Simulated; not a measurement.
# 2H-WOS bilayer (AA) in a perpendicular field

What dipole does a perpendicular field induce in the 2H-WOS bilayer (AA), and does the gap follow? A positive field points along +c.

Main program and level: unnamed code; plane-wave DFT, r2SCAN-D4, built-in PAW, in the first sound run; inputs show where later runs differ.

## (1) The starting structure

The cell holds 6 atoms: 2 S, 2 W and 2 O. Its edges and angles: a = 3.053 Å, b = 3.053 Å, c = 48.994 Å, α = 90.0°, β = 90.0°, γ = 120.0°. Regions: layer 1: 2H-WOS, 3 atoms (1 S, 1 W and 1 O); layer 2: 2H-WOS, 3 atoms (1 S, 1 W and 1 O). Vacuum lies along c.

## (2) Relaxing the slab

The starting cell is a guess, so the in-plane lattice and the atoms are relaxed first, with the slab cut off from its images along the normal.

Contents of input.yaml:

```yaml
crystal:
  lattice:
    - [3.052956, 0.0, 0.0]
    - [-1.526478, 2.6439374526, 0.0]
    - [0.0, 0.0, 48.9944077149]
  atoms:
    - { symbol: S, position: [0.3333333333, 0.6666666667, 0.4082098536] }
    - { symbol: W, position: [0.0, 0.0, 0.4451970072] }
    - { symbol: O, position: [0.3333333333, 0.6666666667, 0.4698945233] }
    - { symbol: S, position: [0.3333333333, 0.6666666667, 0.5301054767] }
    - { symbol: W, position: [0.0, 0.0, 0.5670926303] }
    - { symbol: O, position: [0.3333333333, 0.6666666667, 0.5917901464] }
  periodic: [true, true, false]
kpoints:
  mp_grid: { grid: [12, 12, 1] }
hamiltonian:
  xc: r2scan
  dispersion: d4
scf:
  occupations: { method: fermi_dirac, width: 0.05 }
  convergence: { dr2_threshold: 1.0e-09 }
relax:
  f_tol: 0.004
  max_steps: 90
  cell: {}
output:
  write_potential: true
  write_density: true
  volumetric_format: npy
```

Run with:

```sh
$ dft run input.yaml --threads 4 --pin off --max-ram 6144MiB --backend cpu --events-out ev --progress --plain --runs-dir out
```

Numbers of over 12 decimals in the logs are rounded to 6 here.

Log:

```text
Warning: relax.cell: scf.convergence.dr2_threshold = 1e-9 eV is looser than the 1.6630286787e-10 eV advised for a relaxation that steers and ends on the stress (1e-10 eV for each atom of the cell: 6, times the square of relax.cell.stress_2d_tol = 0.05 N/m over 19.0 Å (the atoms' height at the walk's start and 5 Å past either face), 2.632e-2 GPa, over a crystal's default 0.05). What an SCF threshold leaves in a stress goes as its square root, and in the free energy as the threshold itself, and one threshold admits the most on a small cell: [figures from the program's tests cut] Set scf.convergence.dr2_threshold to 1.6630286787e-10 eV or tighter. [rest of the remark cut]
Engine: dft, x86_64-unknown-linux-gnu
Pseudopotentials: kind: paw
Pseudopotential: S, paw, valence charge 6, recommended cutoff 500 eV (meta_gga), S.paw
Pseudopotential: W, paw, valence charge 14, recommended cutoff 500 eV (meta_gga), W.paw
Pseudopotential: O, paw, valence charge 6, recommended cutoff 500 eV (meta_gga), O.paw
Functional definition: r2SCAN
  parameter k0 = 0.174
  parameter k1 = 0.065
  parameter a1 = 4.9479
  exchange = r2scan_x(k0 = k0, k1 = k1, a1 = a1)
  correlation = r2scan_c
Crystal: 6 atoms, lattice volume = 395.474 Å³
Basis set: ecut = 500 eV, 10187 PW (Γ), exchange–correlation on 96×96×1440 points (64 copies of the dense FFT grid, shifted against one another)
Bands: 32, of which v1, the nominal top of the filled ones, is band 26 counted from 1 (25 counted from 0)
Symmetry: 6 space group operations
Space group: P3m1 (ITA 156), of the structure as read, at distance tolerance 7.3e-5 Å
k-points: 19 of 144 (time reversal used)
Non-local potential: S, projectors of the file, l = 0: 2, l = 1: 2, l = 2: 2
Non-local potential: W, projectors of the file, l = 0: 3, l = 1: 2, l = 2: 2, l = 3: 1
Non-local potential: O, projectors of the file, l = 0: 2, l = 1: 2, l = 2: 1
PAW form: soft (Blöchl's): semilocal exchange-correlation on the pseudo side does not see the compensation charge
PAW frozen core: S, regenerated for the run's functional (the file was generated under x = pbe(κ = 0.804, μ = 0.219515), c = pbe(β = 0.066725))
PAW frozen core: W, regenerated for the run's functional (the file was generated under x = pbe(κ = 0.804, μ = 0.219515), c = pbe(β = 0.066725))
PAW frozen core: O, regenerated for the run's functional (the file was generated under x = pbe(κ = 0.804, μ = 0.219515), c = pbe(β = 0.066725))
PAW one-centre angular grid: S, 302 points (default); XC on 160 Gauss nodes
PAW one-centre angular grid: W, 590 points (default); XC on 160 Gauss nodes
PAW one-centre angular grid: O, 302 points (default); XC on 160 Gauss nodes
Initial density: superposition of atomic densities (neutral atoms: chi_scale 0, normalization atom), corrected by the library's trained network
Initial wavefunctions: pseudopotential atomic-orbital guess
Functional: x = r2scan, c = r2scan; τ floored in thin density (d = 2e-4 eV/Å³)
SCF iter   1: F=—  HF=-23745.752098 eV  |F-HF|=—  |Δ(HF+E_count)|=         —  Δρ=5.53e-3  dr2=7.90e-1  dr2_τ=2.13e-1  ethr=1.77e-3  ⟨swp⟩=13.4  Hψ=4491  notcnv=0
preconditioner: auto → Resta (q_TF=auto, 1.946 Å⁻¹)  ε∞=2.4  [insulator: Δε(μ)=0.970 eV  Ē_g=9.493 eV  σ=0.050 eV  W_gap=1.00  n_scr=30 (ndim 8)  ℏωp=11.2 eV  f_vac=0.749  D(μ)=0.00/eV (n_scr^D=0)  ε∞_Penn≈2.4  vacuum switching on, ρ_ref=6.5e-3 e/Å³]
SCF iter   2: F=—  HF=-23745.989622 eV  |F-HF|=—  |Δ(HF+E_count)|=   2.38e-1  Δρ=1.04e-2  dr2=5.44e0  dr2_τ=5.43e-2  ethr=1.52e-3  ⟨swp⟩=4.5  Hψ=1303  notcnv=0  defer=8  recentre
preconditioner: auto → LDOS  [metal: Δε(μ)=0.068 eV  Ē_g=9.250 eV  σ=0.050 eV  W_gap=0.32  n_scr=30 (ndim 8)  ℏωp=11.2 eV  f_vac=0.749  D(μ)=2.77/eV (n_scr^D=16)  β→1.0]
SCF iter   3: F=—  HF=-23745.858666 eV  |F-HF|=—  |Δ(HF+E_count)|=   1.31e-1  Δρ=4.00e-3  dr2=4.70e-1  dr2_τ=1.92e-3  ethr=1.52e-3  ⟨swp⟩=3.8  Hψ=1180  notcnv=0  defer=1
SCF iter   4: F=—  HF=-23745.819693 eV  |F-HF|=—  |Δ(HF+E_count)|=   3.90e-2  Δρ=2.92e-3  dr2=2.35e-1  dr2_τ=3.46e-3  ethr=9.04e-4  ⟨swp⟩=2.7  Hψ=979  notcnv=0  defer=5
SCF iter   5: F=—  HF=-23745.802851 eV  |F-HF|=—  |Δ(HF+E_count)|=   1.68e-2  Δρ=1.98e-3  dr2=1.02e-1  dr2_τ=2.74e-3  ethr=4.52e-4  ⟨swp⟩=4.9  Hψ=1673  notcnv=0  defer=5
SCF iter   6: F=—  HF=-23745.795352 eV  |F-HF|=—  |Δ(HF+E_count)|=   7.50e-3  Δρ=7.95e-4  dr2=4.37e-3  dr2_τ=1.24e-4  ethr=1.97e-4  ⟨swp⟩=2.7  Hψ=942  notcnv=0  defer=7
SCF iter   7: F=—  HF=-23745.796757 eV  |F-HF|=—  |Δ(HF+E_count)|=   1.41e-3  Δρ=4.68e-4  dr2=1.20e-2  dr2_τ=7.54e-5  ethr=8.40e-6  ⟨swp⟩=3.2  Hψ=1434  notcnv=0  defer=6
SCF iter   8: F=—  HF=-23745.798495 eV  |F-HF|=—  |Δ(HF+E_count)|=   1.74e-3  Δρ=8.37e-4  dr2=8.94e-2  dr2_τ=3.24e-4  ethr=8.40e-6  ⟨swp⟩=2.9  Hψ=1073  notcnv=0  defer=6  recentre
SCF iter   9: F=—  HF=-23745.795588 eV  |F-HF|=—  |Δ(HF+E_count)|=   2.91e-3  Δρ=1.33e-4  dr2=1.44e-4  dr2_τ=6.10e-6  ethr=8.40e-6  ⟨swp⟩=2.4  Hψ=976  notcnv=0  defer=6
SCF iter  10: F=—  HF=-23745.795606 eV  |F-HF|=—  |Δ(HF+E_count)|=   1.76e-5  Δρ=4.61e-5  dr2=3.10e-5  dr2_τ=8.60e-7  ethr=2.77e-7  ⟨swp⟩=3.2  Hψ=1278  notcnv=0  defer=6
SCF iter  11: F=—  HF=-23745.795604 eV  |F-HF|=—  |Δ(HF+E_count)|=   2.20e-6  Δρ=2.91e-5  dr2=5.91e-5  dr2_τ=3.09e-7  ethr=5.97e-8  ⟨swp⟩=3.1  Hψ=1158  notcnv=0  defer=6
SCF iter  12: F=—  HF=-23745.795605 eV  |F-HF|=—  |Δ(HF+E_count)|=   1.74e-6  Δρ=1.19e-5  dr2=9.02e-6  dr2_τ=2.20e-8  ethr=5.97e-8  ⟨swp⟩=1.5  Hψ=730  notcnv=0  defer=6
SCF iter  13: F=—  HF=-23745.795599 eV  |F-HF|=—  |Δ(HF+E_count)|=   6.61e-6  Δρ=4.67e-6  dr2=1.02e-6  dr2_τ=4.64e-9  ethr=1.73e-8  ⟨swp⟩=2.0  Hψ=773  notcnv=0  defer=6
SCF iter  14: F=—  HF=-23745.795475 eV  |F-HF|=—  |Δ(HF+E_count)|=   1.23e-4  Δρ=2.40e-6  dr2=4.76e-8  dr2_τ=3.22e-9  ethr=1.97e-9  ⟨swp⟩=3.0  Hψ=1170  notcnv=0  defer=6
SCF iter  15: F=—  HF=-23745.795475 eV  |F-HF|=—  |Δ(HF+E_count)|=   8.99e-9  Δρ=1.31e-6  dr2=1.31e-7  dr2_τ=4.89e-10  ethr=9.15e-11  ⟨swp⟩=3.4  Hψ=1351  notcnv=0  defer=6
SCF iter  16: F=-23745.795475 eV  HF=-23745.795475 eV  |F-HF|=1.01e-9  |Δ(HF+E_count)|=   5.95e-9  Δρ=4.39e-7  dr2=7.01e-10  dr2_τ=1.03e-10  ethr=1.92e-12  ⟨swp⟩=13.8  Hψ=6644  notcnv=0
SCF 1 converged in 16 iterations: F = -23745.795475 eV  dr2 = 7.01e-10
  greatest PAW one-centre occupation: 0.999 electrons in one spin orbital (limit 2), on the W atom at site 4 (counted from 0), in its partial waves of l = 0
[...]
SCF iter  11: F=—  HF=-23746.890750 eV  |F-HF|=—  |Δ(HF+E_count)|=   1.31e-4  Δρ=3.44e-6  dr2=6.01e-8  dr2_τ=9.04e-9  ethr=1.59e-9  ⟨swp⟩=4.3  Hψ=1324  notcnv=0  defer=8
SCF iter  12: F=—  HF=-23746.890751 eV  |F-HF|=—  |Δ(HF+E_count)|=   1.99e-7  Δρ=1.18e-6  dr2=3.07e-9  dr2_τ=5.31e-10  ethr=1.16e-10  ⟨swp⟩=3.5  Hψ=1461  notcnv=0  defer=7
SCF iter  13: F=-23746.890751 eV  HF=-23746.890751 eV  |F-HF|=1.40e-9  |Δ(HF+E_count)|=   2.64e-9  Δρ=4.24e-7  dr2=3.61e-10  dr2_τ=7.40e-11  ethr=1.92e-12  ⟨swp⟩=15.1  Hψ=6075  notcnv=0
SCF 3 converged in 13 iterations: F = -23746.890751 eV  dr2 = 3.61e-10
relax step   3: F+E_penalty+E_count = -23746.89075059 eV  Δ(F+E_penalty+E_count) = -7.628e-2 eV  max|allowed force component| = 3.269e-1 eV/Å  Δτ_max = 0.1945 Å  P = +1.439 N/m  Ω = 374.626 Å³  energy of the carried Pulay correction = +2.090e-3 eV  fix = [c, alpha, beta]  reactions: c +0.000 N/m  (13 SCF iters, accepted)
[...]
relax step   4: F+E_penalty+E_count = -23746.90600198 eV  Δ(F+E_penalty+E_count) = -1.525e-2 eV  max|allowed force component| = 6.497e-2 eV/Å  Δτ_max = 0.0814 Å  P = -0.315 N/m  Ω = 378.739 Å³  energy of the carried Pulay correction = +1.669e-3 eV  fix = [c, alpha, beta]  reactions: c -0.000 N/m  (14 SCF iters, accepted)
[...]
relax step   5: F+E_penalty+E_count = -23746.90620989 eV  Δ(F+E_penalty+E_count) = -2.079e-4 eV  max|allowed force component| = 1.123e-2 eV/Å  Δτ_max = 0.0104 Å  P = +0.121 N/m  Ω = 378.239 Å³  energy of the carried Pulay correction = +1.720e-3 eV  fix = [c, alpha, beta]  reactions: c +0.000 N/m  (9 SCF iters, accepted)
[...]
relax step   6: F+E_penalty+E_count = -23746.90621661 eV  Δ(F+E_penalty+E_count) = -6.729e-6 eV  max|allowed force component| = 6.205e-3 eV/Å  Δτ_max = 0.0030 Å  P = -0.026 N/m  Ω = 378.389 Å³  energy of the carried Pulay correction = +1.705e-3 eV  fix = [c, alpha, beta]  reactions: c -0.000 N/m  (8 SCF iters, accepted)
[...]
relax step   7: F+E_penalty+E_count = -23746.90622345 eV  Δ(F+E_penalty+E_count) = -6.838e-6 eV  max|allowed force component| = 1.950e-3 eV/Å  Δτ_max = 0.0032 Å  P = +0.006 N/m  Ω = 378.365 Å³  energy of the carried Pulay correction = +1.707e-3 eV  fix = [c, alpha, beta]  reactions: c +0.000 N/m  (10 SCF iters, accepted)
Initial wavefunctions: pseudopotential atomic-orbital guess (no wavefunctions were taken with the density)
iter 1 solved again at ethr=3.05e-7 eV; its pass at ethr=3.10e-3 eV (dr2=1.59e-4 eV) is discarded
SCF iter   1: F=—  HF=-23746.904604 eV  |F-HF|=—  |Δ(HF+E_count)|=         —  Δρ=6.35e-5  dr2=1.54e-6  dr2_τ=1.40e-5  ethr=3.05e-7  ⟨swp⟩=7.4  Hψ=8320  notcnv=0
SCF iter   2: F=—  HF=-23746.904476 eV  |F-HF|=—  |Δ(HF+E_count)|=   1.28e-4  Δρ=4.88e-6  dr2=8.89e-8  dr2_τ=8.56e-9  ethr=2.96e-9  ⟨swp⟩=4.2  Hψ=1725  notcnv=0
SCF iter   3: F=—  HF=-23746.904476 eV  |F-HF|=—  |Δ(HF+E_count)|=   7.39e-8  Δρ=6.79e-6  dr2=6.28e-7  dr2_τ=1.96e-8  ethr=1.71e-10  ⟨swp⟩=4.7  Hψ=1746  notcnv=0
SCF iter   4: F=—  HF=-23746.904476 eV  |F-HF|=—  |Δ(HF+E_count)|=   7.72e-8  Δρ=2.13e-6  dr2=8.19e-8  dr2_τ=2.16e-9  ethr=1.71e-10  ⟨swp⟩=4.1  Hψ=1329  notcnv=0
SCF iter   5: F=—  HF=-23746.904476 eV  |F-HF|=—  |Δ(HF+E_count)|=   9.01e-9  Δρ=5.39e-7  dr2=1.71e-9  dr2_τ=2.57e-10  ethr=1.58e-10  ⟨swp⟩=2.9  Hψ=908  notcnv=0
SCF iter   6: F=-23746.904476 eV  HF=-23746.904476 eV  |F-HF|=5.13e-10  |Δ(HF+E_count)|=  5.06e-10  Δρ=1.81e-7  dr2=1.43e-10  dr2_τ=3.52e-11  ethr=1.92e-12  ⟨swp⟩=19.3  Hψ=6627  notcnv=0
SCF 8 converged in 6 iterations: F = -23746.904476 eV  dr2 = 1.43e-10
relax step   8: F+E_penalty+E_count = -23746.90447580 eV  Δ(F+E_penalty+E_count) = +1.748e-3 eV  max|allowed force component| = 1.973e-3 eV/Å  Δτ_max = 0.0000 Å  P = +0.010 N/m  Ω = 378.365 Å³  fix = [c, alpha, beta]  reactions: c +0.000 N/m  stress off target by 9.90e-3 N/m on what of the cell is left free  SCF on the basis re-selected at this cell (its energy is not comparable with the rows above)  (6 SCF iters)
basis re-selected at this cell: Δ(F+E_penalty+E_count) = +1.748e-3 eV, ΔP = +0.004 N/m vs the last step (what re-selecting the basis moved, of the pressure what is left beyond the Pulay correction that the steps carried, after the strain that the cell walked since its last selection, with what the two solves' SCF thresholds leave and, on support functions, any second-order correction that the steps lacked; it is no m [...]
WARN: The output density's exchange-correlation potential varies sharply where the density is thin. Do not read a vacuum level from v_tot or v_xc, or from such a field of the output density. On a cell that repeats whose density bears no net charge and no dipole along the vacuum's axis use v_es (v_loc + v_h of the components); under efield.dipole_correction with no amplitude use v_es + v_field, which holds any externa [...]
SCF converged after 6 iterations
Free energy (F): -23746.904476 eV
Harris-Foulkes:  -23746.904476 eV  (|F-HF|=5.13e-10)
Internal energy: -23746.903207 eV  (E = F + TS)
E sigma→0 (E₀):  -23746.903841 eV
Entropy (-TS):   -0.001269 eV (-0.212 meV/atom)
Fermi energy:    -4.947979 eV
--- Per-component energies (eV) ---
  E_band       = -1359.686628
  E_kinetic    = 1471.818277
  E_local      = -273962.377810  (includes V_loc(G=0)·N_el)
  E_nonlocal   = 152.285038
  E_hartree    = 136100.120661
  E_xc         = -829.572552
  E_vxc        = -922.022494  (∫ρ·V_xc dr)
  E_paw        = -18724.177933  (= ΣΔE_a)
  E_vpaw       = -349.187831  (= ΣTr[D̂ρ^β])
  E_aug_tail   = 0.001957  (compensation charges beyond the density's cutoff)
  E_vtau       = 49.556129  (kinetic-family band-sum trace: ∫τ·v_τ [+ j·A + Jᵃ·Aᵃ] dr)
  E_ewald      = 132047.055174
  E_disp       = -0.596706  (pairwise vdW)
  E_core_change = -1.459313  (= ΣΔE_core)
  E_smearing   = -0.001269  (= −TS)
  E_closure    = -0.000000  (closes the sum)
  Σ components = -23746.904476   (vs F -23746.904476, Δ=0.00e0)
--- Forces (eV/Å), atoms counted from 1 ---
  atom   1  S      0.00000000     0.00000000    -0.00131783
  atom   2  W      0.00000000    -0.00000000     0.00194533
  atom   3  O      0.00000000    -0.00000000    -0.00010999
  atom   4  S      0.00000000     0.00000000    -0.00195419
  atom   5  W     -0.00000000    -0.00000000     0.00190758
  atom   6  O      0.00000000    -0.00000000    -0.00035917
  max |Σ_I F_I| component: 1.12e-4 eV/Å
--- 2D stress c σ (N/m, compression-positive) ---
        0.009900      -0.000000       0.000000
        0.000000       0.009900       0.000000
        0.000000       0.000000       0.000000
  P = ½ c Tr σ = 0.0099 N/m
--- Band table (eV; the first three rows and the last of 19) ---
  k-point 0: bands = [... 22 lower, -7.4149, -7.4149, -6.5282, -5.0154, -3.9469, -3.9469, -3.3915, -3.3915, ... 2 higher]
  k-point 1: bands = [... 22 lower, -7.6664, -7.5288, -6.6625, -5.1659, -4.0526, -3.9549, -3.5603, -3.2264, ... 2 higher]
  k-point 2: bands = [... 22 lower, -7.9906, -7.7415, -7.1372, -5.6507, -4.2564, -4.0121, -3.6197, -2.7628, ... 2 higher]
  k-point 18: bands = [... 22 lower, -9.4995, -8.4363, -7.5546, -6.0573, -4.8545, -3.3528, -3.1338, -2.1982, ... 2 higher]
  the weakly bound empty levels are not read free of the cell's end (no_gap_told)
--- Relaxed structure (7 steps of the walk, 7 accepted, 1 SCFs on fresh bases) ---
  F+E_penalty+E_count = -23746.90447580 eV   max|allowed force component| = 1.973e-3 eV/Å   (the final SCF, on the basis selected at the relaxed cell)
  cell:  # Å, volume = 378.3646 Å³
    - [2.986185, 0, 0]
    - [-1.493092, 2.586112, 0]
    - [0, 0, 48.9944077149]
  atoms:
    - { symbol: S, position: [0.333333, 0.666667, 0.409553] }
    - { symbol: W, position: [-8.567943643019963e-19, -3.872102288385294e-17, 0.442698] }
    - { symbol: O, position: [0.333333, 0.666667, 0.466273] }
    - { symbol: S, position: [0.333333, 0.666667, 0.534632] }
    - { symbol: W, position: [2.3668544780077327e-19, -3.65340632596474e-17, 0.567783] }
    - { symbol: O, position: [0.333333, 0.666667, 0.591351] }
```

Wall time 1.8 min (4 threads of Intel Xeon Platinum 8375C at 2.90GHz (Ice Lake), shared host); peak memory 1.5 GiB.

The steps of the relaxation:

```csv
step,energy less that of the first step (eV),largest force component (eV/Å),volume (Å³)
1,0.0000,3.7019,395.47
2,-1.0190,1.2545,387.30
3,-1.0953,0.3269,374.63
4,-1.1105,0.0650,378.74
5,-1.1107,0.0112,378.24
6,-1.1107,0.0062,378.39
7,-1.1107,0.0019,378.36
8*,-1.1090,0.0020,378.36
```

Relaxation steps marked * repeat the geometry before them on a plane-wave basis chosen anew for their cell, so energy and pressure can jump there.

Forces are held to the 6 operations that the run works with; a distortion that breaks them can't arise in this run.

```csv
cell as run,before,after,change
a (Å),3.053,2.986,-2.2 %
b (Å),3.053,2.986,-2.2 %
```

The atoms that moved most (Å, along periodic axes as changes of fractional coordinates times the final cell, across vacuum about the mean position):

```csv
atom,dx,dy,dz,length
S4,0.000,0.000,0.222,0.222
O3,0.000,0.000,-0.177,0.177
W2,0.000,0.000,-0.122,0.122
S1,0.000,0.000,0.066,0.066
W5,0.000,0.000,0.034,0.034
O6,0.000,0.000,-0.021,0.021
```

Final coordinates:

```xyz
6
Lattice="2.9862 0.0000 0.0000 -1.4931 2.5861 0.0000 0.0000 0.0000 48.9944" Properties=species:S:1:pos:R:3
S     0.0000    1.7241   20.0658
W     0.0000    0.0000   21.6897
O     0.0000    1.7241   22.8447
S     0.0000    1.7241   26.1940
W     0.0000    0.0000   27.8182
O     0.0000    1.7241   28.9729
```

Numbers from this step:

```
energy at zero smearing : -23746.9038 eV
```

The lattice constant a goes from 3.053 to 2.986 Å.

(Continued in part 2 of 3.)

[Logs are printed without paths, hosts, clocks, repeated set-up lines and the standing remarks that a program may print on its own settings, such as how far it seeks lower states.]

[Hosts, paths, dates, database ids (printed as entryN), source tags and the programs' standing remarks are cut or masked in the printed files.]

[Maps of the electrostatic potential energy from the program leave out the sawtooth potential of an applied field or a dipole correction, so their vacuum need not be flat; planar profiles and work functions include it.]
